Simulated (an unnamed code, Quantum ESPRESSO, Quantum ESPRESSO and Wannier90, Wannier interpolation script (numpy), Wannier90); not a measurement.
**free-standing square Nb monolayer, spacing 2.603 A: spin Hall conductivity from Wannier functions**

How well does free-standing square Nb monolayer, spacing 2.603 A turn a charge current into a spin current?

Main program and level: Quantum ESPRESSO and Wannier90; PBE, plane waves, spinors with spin–orbit coupling; Wannier interpolation.

## 1. The structure

The cell holds 1 atom: 1 Nb. Cell: a = 2.603 Å, b = 2.603 Å, c = 14.000 Å, α = 90.0°, β = 90.0°, γ = 90.0°. model lattice. Vacuum lies along c.

As a file:

```cif
data_structure
_symmetry_space_group_name_H-M 'P 1'
_symmetry_Int_Tables_number 1
_cell_length_a 2.6030
_cell_length_b 2.6030
_cell_length_c 14.0000
_cell_angle_alpha 90.000
_cell_angle_beta 90.000
_cell_angle_gamma 90.000
_cell_volume 94.86
loop_
_atom_site_label
_atom_site_type_symbol
_atom_site_fract_x
_atom_site_fract_y
_atom_site_fract_z
_atom_site_occupancy
Nb1 Nb 0.00000 0.00000 0.50000 1
```

 

## 2. Self-consistent run

Without spin–orbit coupling the anomalous Hall conductivity of a collinear magnet vanishes, so the run uses two-component states. It also sets the energy scale for the windows of the Wannier step. With the coupling on, the direction of the moments lowers the symmetry and decides which components may be finite.

Starting order: parallel moments, majority spin along (0.00, 0.00, 1.00).

The input, scf.in:

```
&control
  calculation = 'scf', prefix = 'w', outdir = './tmp', pseudo_dir = './pseudo'
/
&system
  ibrav = 0, nat = 1, ntyp = 1
  ecutwfc = 70
  occupations = 'smearing', smearing = 'fd', degauss = 0.003675
  nbnd = 29
  noncolin = .true., lspinorb = .true.
  starting_magnetization(1) = 0.115, angle1(1) = 0.0000, angle2(1) = 0.0000
/
&electrons
  conv_thr = 1e-09, mixing_beta = 0.4, mixing_mode = 'plain', electron_maxstep = 100
/
CELL_PARAMETERS angstrom
 2.60300000 0.00000000 0.00000000
 0.00000000 2.60300000 0.00000000
 0.00000000 0.00000000 14.00000000
ATOMIC_SPECIES
 Nb 1.0 Nb.upf
ATOMIC_POSITIONS crystal
 Nb 0.00000000 0.00000000 0.50000000
K_POINTS automatic
 8 8 1 0 0 0
```

Launch:

```
OMP_NUM_THREADS=1 mpirun -n 2 pw.x -nk 2 -in scf.in > scf.out
```

Log:

```text
[excerpt: banner, timings and solver notes left out]
Program PWSCF v.7.5 starts
     bravais-lattice index     =            0
     lattice parameter (alat)  =       4.9190  a.u.
     unit-cell volume          =     640.1371 (a.u.)^3
     number of atoms/cell      =            1
     number of atomic types    =            1
     number of electrons       =        13.00
     number of Kohn-Sham states=           29
     kinetic-energy cutoff     =      70.0000  Ry
     charge density cutoff     =     280.0000  Ry
     scf convergence threshold =      1.0E-09
     mixing beta               =       0.4000
     number of iterations used =            8  plain     mixing
     Exchange-correlation= PBE
                           (   1   4   3   4   0   0   0)
     Noncollinear calculation with spin-orbit
     celldm(1)=   4.918957  celldm(2)=   0.000000  celldm(3)=   0.000000
     celldm(4)=   0.000000  celldm(5)=   0.000000  celldm(6)=   0.000000
     crystal axes: (cart. coord. in units of alat)
               a(1) = (   1.000000   0.000000   0.000000 )
               a(2) = (   0.000000   1.000000   0.000000 )
               a(3) = (   0.000000   0.000000   5.378410 )
     reciprocal axes: (cart. coord. in units 2 pi/alat)
               b(1) = (  1.000000  0.000000  0.000000 )
               b(2) = (  0.000000  1.000000  0.000000 )
               b(3) = (  0.000000  0.000000  0.185929 )
     PseudoPot. # 1 for Nb read from file:
     ./pseudo/Nb.upf
     Pseudo is Norm-conserving + core correction, Zval = 13.0
     Generated using ONCVPSP code by D. R. Hamann
     atomic species   valence    mass     pseudopotential
     Nb               13.00     1.00000     Nb( 1.00)
     16 Sym. Ops., with inversion, found
   Cartesian axes
     site n.     atom                  positions (alat units)
         1        Nb     tau(   1) = (   0.0000000   0.0000000   2.6892048  )
     number of k points=    15  Fermi-Dirac smearing, width (Ry)=  0.0037
                       cart. coord. in units 2pi/alat
        k(    1) = (   0.0000000   0.0000000   0.0000000), wk =   0.0156250
        k(    2) = (   0.0000000   0.1250000   0.0000000), wk =   0.0625000
        k(    3) = (   0.0000000   0.2500000   0.0000000), wk =   0.0625000
        k(    4) = (   0.0000000   0.3750000   0.0000000), wk =   0.0625000
        k(    5) = (   0.0000000  -0.5000000   0.0000000), wk =   0.0312500
        k(    6) = (   0.1250000   0.1250000   0.0000000), wk =   0.0625000
        k(    7) = (   0.1250000   0.2500000   0.0000000), wk =   0.1250000
        k(    8) = (   0.1250000   0.3750000   0.0000000), wk =   0.1250000
[... cut ...]
          k = 0.2500-0.5000 0.0000 (  6308 PWs)   bands (ev):
   -54.4591 -54.4590 -32.5289 -32.5288 -30.5840 -30.5838 -29.9761 -29.9757
    -2.1846  -2.1841  -1.5603  -1.5602   1.1236   1.1237   1.5163   1.5164
     2.2140   2.2141   6.2196   6.2196   8.5663   8.5667   9.5270   9.5271
     9.7137   9.7138  10.6911  10.6911  11.2810
          k = 0.3750 0.3750 0.0000 (  6310 PWs)   bands (ev):
   -54.4017 -54.4015 -32.5339 -32.5338 -30.6974 -30.6971 -30.1289 -30.1285
    -3.1677  -3.1672  -0.7658  -0.7657  -0.1646  -0.1645   2.2045   2.2047
     4.6026   4.6028   5.8297   5.8297   8.4299   8.4301  10.0955  10.0955
    11.2140  11.2143  11.2744  11.2745  11.6808
          k = 0.3750-0.5000 0.0000 (  6312 PWs)   bands (ev):
   -54.3595 -54.3593 -32.6172 -32.6172 -30.8049 -30.8047 -30.1154 -30.1150
    -3.6386  -3.6380  -0.9387  -0.9387  -0.1734  -0.1734   2.5438   2.5440
     5.3818   5.3820   7.8187   7.8188   9.7669   9.7670   9.8818   9.8818
    10.3611  10.3615  12.3214  12.3214  12.6593
          k =-0.5000-0.5000 0.0000 (  6300 PWs)   bands (ev):
   -54.3175 -54.3174 -32.6823 -32.6823 -30.9153 -30.9151 -30.1135 -30.1131
    -4.1490  -4.1484  -0.6691  -0.6690  -0.6065  -0.6065   2.8498   2.8500
     8.3882   8.3884   8.5870   8.5871   8.9479   8.9481   9.5085   9.5087
    11.9552  11.9557  12.8272  12.8272  13.8514
     the Fermi energy is    -0.0277 ev
!    total energy              =    -124.39540376 Ry
     estimated scf accuracy    <          6.0E-10 Ry
     smearing contrib. (-TS)   =      -0.00077251 Ry
     internal energy E=F+TS    =    -124.39463125 Ry
     The total energy is F=E-TS. E is the sum of the following terms:
     one-electron contribution =    -313.15353536 Ry
     hartree contribution      =     155.29510909 Ry
     xc contribution           =     -26.04205223 Ry
     ewald contribution        =      59.50584724 Ry
     total magnetization       =    -0.00    -0.00     0.00 Bohr mag/cell
     absolute magnetization    =     0.00 Bohr mag/cell
     convergence has been achieved in  14 iterations
     XML data file, charge density, pseudopotentials, collected wavefunctions
     Called by init_run:
     Called by electrons:
     Called by c_bands:
     Called by *egterg:
     Called by h_psi:
                                        0.00s GPU  (     454 calls)
     General routines
     Parallel routines
=------------------------------------------------------------------------------=
   JOB DONE.
=------------------------------------------------------------------------------=
=------------------------------------------------------------------------------=
   JOB DONE.
=------------------------------------------------------------------------------=
```

The job ended after 88 s (2 MPI ranks of Intel Xeon at 2.70GHz, shared host).

Numbers from this step:

| Property | Result |
| --- | --- |
| Fermi energy | -0.0277 eV |
| magnetization | 0, 0, 0 μB |
| absolute magnetization | 0 μB |

Spin moment in the sphere by atom:

| atom | x (μB) | y (μB) | z (μB) | size |
| --- | --- | --- | --- | --- |
| Nb1 | 0.0000 | 0.0000 | 0.0001 | 0.0001 |

The moments are lost.

## 3. States along a path

A path that lies mostly off the mesh serves as the test of the interpolation.

The input, bands.in:

```
&control
  calculation = 'bands', prefix = 'w', outdir = './tmp', pseudo_dir = './pseudo', verbosity = 'low'
/
&system
  ibrav = 0, nat = 1, ntyp = 1
  ecutwfc = 70
  occupations = 'smearing', smearing = 'fd', degauss = 0.003675
  nbnd = 29
  noncolin = .true., lspinorb = .true.
  starting_magnetization(1) = 0.115, angle1(1) = 0.0000, angle2(1) = 0.0000
/
&electrons
  conv_thr = 1e-09, mixing_beta = 0.4, mixing_mode = 'plain', electron_maxstep = 100, diago_full_acc = .true.
/
CELL_PARAMETERS angstrom
 2.60300000 0.00000000 0.00000000
 0.00000000 2.60300000 0.00000000
 0.00000000 0.00000000 14.00000000
ATOMIC_SPECIES
 Nb 1.0 Nb.upf
ATOMIC_POSITIONS crystal
 Nb 0.00000000 0.00000000 0.50000000
K_POINTS crystal_b
4
 0.00000000 0.00000000 0.00000000 10
 0.00000000 0.50000000 0.00000000 10
 0.50000000 0.50000000 0.00000000 10
 0.00000000 0.00000000 0.00000000 10
```

Launch:

```
OMP_NUM_THREADS=1 mpirun -n 2 pw.x -nk 2 -in bands.in > bands.out
```

Log:

```text
[excerpt: banner, timings and solver notes left out]
[banner, memory and clock lines left out]
     bravais-lattice index     =            0
     lattice parameter (alat)  =       4.9190  a.u.
     unit-cell volume          =     640.1371 (a.u.)^3
     number of atoms/cell      =            1
     number of atomic types    =            1
     number of electrons       =        13.00
     number of Kohn-Sham states=           29
     kinetic-energy cutoff     =      70.0000  Ry
     charge density cutoff     =     280.0000  Ry
     Exchange-correlation= PBE
[...]
3.5123   3.5123   3.6468   3.6468   4.0985   4.0986   5.1593   5.1594
     5.6129   5.6131   5.9682   5.9683   8.5965
          k = 0.0000 0.0000 0.0000 (  6407 PWs)   bands (ev):
   -54.8859 -54.8859 -31.8629 -31.8627 -29.8128 -29.8128 -29.1578 -29.1577
    -4.1868  -4.1866  -2.9869  -2.9868  -1.1888  -1.1887   0.5301   0.5302
     3.6381   3.6381   3.7318   3.7318   3.9922   3.9923   4.9154   4.9155
     5.8652   5.8652   5.8717   5.8719   8.4069
     XML data file, pseudopotentials, collected wavefunctions
                                        0.00s GPU  (    1084 calls)
                                        0.00s GPU  (    1084 calls)
```

Elapsed: 1.9 min, on 2 MPI ranks; 3.7 min of CPU time.

## 4. Non-self-consistent run

This interface needs every point of a uniform mesh, without symmetry, and many empty states for the outer window.

The input, nscf.in:

```
&control
  calculation = 'nscf', prefix = 'w', outdir = './tmp', pseudo_dir = './pseudo', verbosity = 'low'
/
&system
  ibrav = 0, nat = 1, ntyp = 1
  ecutwfc = 70
  occupations = 'smearing', smearing = 'fd', degauss = 0.003675
  nbnd = 89
  noncolin = .true., lspinorb = .true.
  starting_magnetization(1) = 0.115, angle1(1) = 0.0000, angle2(1) = 0.0000
  nosym = .true., noinv = .true.
/
&electrons
  conv_thr = 1e-09, mixing_beta = 0.4, mixing_mode = 'plain', electron_maxstep = 100, diago_full_acc = .true.
/
CELL_PARAMETERS angstrom
 2.60300000 0.00000000 0.00000000
 0.00000000 2.60300000 0.00000000
 0.00000000 0.00000000 14.00000000
ATOMIC_SPECIES
 Nb 1.0 Nb.upf
ATOMIC_POSITIONS crystal
 Nb 0.00000000 0.00000000 0.50000000
K_POINTS crystal
25
 0.0000000000 0.0000000000 0.0000000000 0.04000000
 0.0000000000 0.2000000000 0.0000000000 0.04000000
 0.0000000000 0.4000000000 0.0000000000 0.04000000
 ... (the rest of the uniform mesh)
```

Launch:

```
OMP_NUM_THREADS=1 mpirun -n 2 pw.x -nk 2 -in nscf.in > nscf.out
```

Log:

```text
[excerpt: banner, timings and solver notes left out]
[banner, memory and clock lines left out]
     bravais-lattice index     =            0
     lattice parameter (alat)  =       4.9190  a.u.
     unit-cell volume          =     640.1371 (a.u.)^3
     number of atoms/cell      =            1
     number of atomic types    =            1
     number of electrons       =        13.00
     number of Kohn-Sham states=           89
     kinetic-energy cutoff     =      70.0000  Ry
     charge density cutoff     =     280.0000  Ry
[...]
21.7451  21.7453  21.9361  21.9362  23.1158  23.1158  23.2360  23.2361
    23.6305  23.6306  24.6178  24.6180  25.7023  25.7023  26.6838  26.6839
    26.7252  26.7252  26.8785  26.8786  28.2987  28.2991  29.4055  29.4056
    30.2336  30.2336  30.6983  30.6983  31.4744  31.4745  31.6296  31.6297
    32.0355
     the Fermi energy is    -0.3146 ev
     (compare with:    -0.0277 eV, computed in scf)
     XML data file, pseudopotentials, collected wavefunctions
                                        0.00s GPU  (    1279 calls)
                                        0.00s GPU  (    1279 calls)
```

Run time: 5.2 min. Hardware: 2 MPI ranks.

## 5. Overlaps, projections and spin matrices

Overlaps between neighbouring points give spreads and the position operator; the spin matrices serve the spin current.

The input, pw2wan.in:

```
&inputpp
  outdir = './tmp', prefix = 'w', seedname = 'w'
  write_mmn = .true., write_amn = .true., write_spn = .true., spn_formatted = .true.
/
```

Launch:

```
OMP_NUM_THREADS=1 mpirun -n 2 pw2wannier90.x -in pw2wan.in > pw2wannier90.out
```

Log:

```text
[excerpt: banner, timings and solver notes left out]
[banner, memory and clock lines left out]
     Reading nscf_save data
     ./tmp/w.save/
     IMPORTANT: XC functional enforced from input :
     Exchange-correlation= PBE
                           (   1   4   3   4   0   0   0)
     Any further DFT definition will be discarded
     Please, verify this is what you really want
     Reading collected, re-writing distributed wavefunctions
      Spin CASE ( non-collinear )
  Wannier mode is: standalone
  -----------------
  *** Reading nnkp
  -----------------
[...]
0.000000    0.000000    2.689205  1  1  1    1.000000
[... cut ...]
  *** Compute  A projections
  Number of local k points =       25
  AMN calculated
  ---------------
  *** Compute  M
  ---------------
  Number of local k points =       25
  MMN calculated
  ------------------
  *** Compute  Spin
  ------------------
  Number of local k points =       25
  SPIN calculated
  *** Orbital terms are not computed
  *** SHC terms are not computed
  ----------------
  *** Write bands
  ----------------
  *** Plot info is not printed
  *** Parity info is not printed
  ------------
  *** Stop pp
  ------------
     Internal routines:
     Internal routines:
```

Wall time 31 s (2 MPI ranks).

## 6. Another try

This run tests a mistake that is easy to make.

The input, w.win:

```
num_wann = 18
num_bands = 81
exclude_bands = 1-8
dis_win_max = 28.25
dis_froz_max = 2.97
dis_num_iter = 100
dis_conv_tol = 1e-7
dis_mix_ratio = 0.8
num_iter = 0
conv_tol = 1e-6
conv_window = 4
num_print_cycles = 50
guiding_centres = true
spinors = true
spn_formatted = true
write_u_matrices = true
spinor = true
begin projections
f=0.000000,0.000000,0.500000:s;p;d
end projections
begin unit_cell_cart
ang
 2.60300000 0.00000000 0.00000000
 0.00000000 2.60300000 0.00000000
 0.00000000 0.00000000 14.00000000
end unit_cell_cart
begin atoms_frac
Nb 0.00000000 0.00000000 0.50000000
end atoms_frac
mp_grid = 5 5 1
begin kpoints
 0.0000000000 0.0000000000 0.0000000000
 0.0000000000 0.2000000000 0.0000000000
 0.0000000000 0.4000000000 0.0000000000
 ... (the rest of the uniform mesh)
end kpoints
```

Launch:

```
OMP_NUM_THREADS=1 wannier90.x w > wannier90_bad.out
```

Log:

```text
[excerpt: banners, tables of k-points and intermediate centres left out]
The following section of file w.win contained unrecognised keywords
 spinor = true
 Exiting.......
 Unrecognised keyword(s) in input file, see also output file
 (rank: 0)
```

The input was rejected at the start.

The program's message: “Unrecognised keyword(s) in input file, see also output file”

A key was misspelt on purpose.

Wannier90 stops at any keyword that it doesn't know. The line has to be spelt as in its list of keywords or removed.

## 7. Wannier90

The subspace is chosen for smoothness across the zone with the frozen states kept; with no localisation steps the functions are the projections of the trial orbitals on that subspace.

Edit w.win of step 6 so:

```diff
@@ -16,3 +16,2 @@
 write_u_matrices = true
-spinor = true
 begin projections
```

Launch:

```
OMP_NUM_THREADS=1 mpirun -n 2 wannier90.x w > wannier90.out
```

Log:

```text
[excerpt: banners, tables of k-points and intermediate centres left out]
                                    SYSTEM
                                    ------
                              Lattice Vectors (Ang)
                    a_1     2.603000   0.000000   0.000000
                    a_2     0.000000   2.603000   0.000000
                    a_3     0.000000   0.000000  14.000000
                   Unit Cell Volume:      94.85853  (Ang^3)
                        Reciprocal-Space Vectors (Ang^-1)
                    b_1     2.413825   0.000000   0.000000
                    b_2     0.000000   2.413825   0.000000
                    b_3     0.000000   0.000000   0.448799
 *----------------------------------------------------------------------------*
 |   Site       Fractional Coordinate          Cartesian Coordinate (Ang)     |
 +----------------------------------------------------------------------------+
 | nb   1   0.00000   0.00000   0.50000   |    0.00000   0.00000   7.00000    |
 *----------------------------------------------------------------------------*
                                ------------
                                K-POINT GRID
                                ------------
[... cut ...]
 Final State
  WF centre and spread    1  (  0.000000, -0.000000,  7.000000 )     2.86243265
  WF centre and spread    2  (  0.000000,  0.000000,  7.000000 )     2.86236117
  WF centre and spread    3  ( -0.000000,  0.000000,  7.000000 )     2.93493513
  WF centre and spread    4  ( -0.000000, -0.000000,  7.000000 )     2.93498133
  WF centre and spread    5  (  0.000000,  0.000000,  7.000000 )     3.24770292
  WF centre and spread    6  ( -0.000000, -0.000000,  7.000000 )     3.24767536
  WF centre and spread    7  ( -0.000000, -0.000000,  7.000000 )     3.24770290
  WF centre and spread    8  (  0.000000,  0.000000,  7.000000 )     3.24767534
  WF centre and spread    9  (  0.000000, -0.000000,  7.000000 )     1.31326566
  WF centre and spread   10  (  0.000000,  0.000000,  7.000000 )     1.31323085
  WF centre and spread   11  (  0.000000,  0.000000,  7.000000 )     1.31653209
  WF centre and spread   12  ( -0.000000, -0.000000,  7.000000 )     1.31652468
  WF centre and spread   13  ( -0.000000, -0.000000,  7.000000 )     1.31653210
  WF centre and spread   14  (  0.000000,  0.000000,  7.000000 )     1.31652468
  WF centre and spread   15  ( -0.000000,  0.000000,  7.000000 )     1.01112015
  WF centre and spread   16  (  0.000000, -0.000000,  7.000000 )     1.01109683
  WF centre and spread   17  (  0.000000, -0.000000,  7.000000 )     1.18873895
  WF centre and spread   18  ( -0.000000,  0.000000,  7.000000 )     1.18873212
  Sum of centres and spreads (  0.000000,  0.000000,126.000000 )    36.87776492
         Spreads (Ang^2)       Omega I      =    22.126210503
        ================       Omega D      =     0.077350146
                               Omega OD     =    14.674204270
    Final Spread (Ang^2)       Omega Total  =    36.877764918
 Writing checkpoint file w.chk... done
 *---------------------------------------------------------------------------*
 |                               PLOTTING                                    |
 *---------------------------------------------------------------------------*
 *===========================================================================*
 *===========================================================================*
 All done: wannier90 exiting
```

Hardware: 2 MPI ranks.

Wannier90's subspace iteration was stopped at its cap, which is common practice; the check of the interpolation is the first test of the model.

Numbers from this step:

| Quantity | Value |
| --- | --- |
| gauge-invariant spread | 22.13 Å² |
| diagonal spread | 0.07735 Å² |
| off-diagonal spread | 14.67 Å² |
| total spread | 36.88 Å² |

[end of part 1 of 3]

[Logs and program files are shortened in this print: banners, set-up blocks, solver, clock and traceback lines can be left out without a mark of their own.]

[Logs are printed without paths, hosts, clocks, repeated set-up lines and the standing remarks that a program may print on its own settings, such as how far it seeks lower states.]

[Hosts, paths, dates, database ids (printed as entryN), source tags and the programs' standing remarks are cut or masked in the printed files.]

[Where a cell is said to come from a database of computed structures, the database is the Materials Project.]

[Lattice constants of own cells that a recipe calls measured were typed without a cited source.]
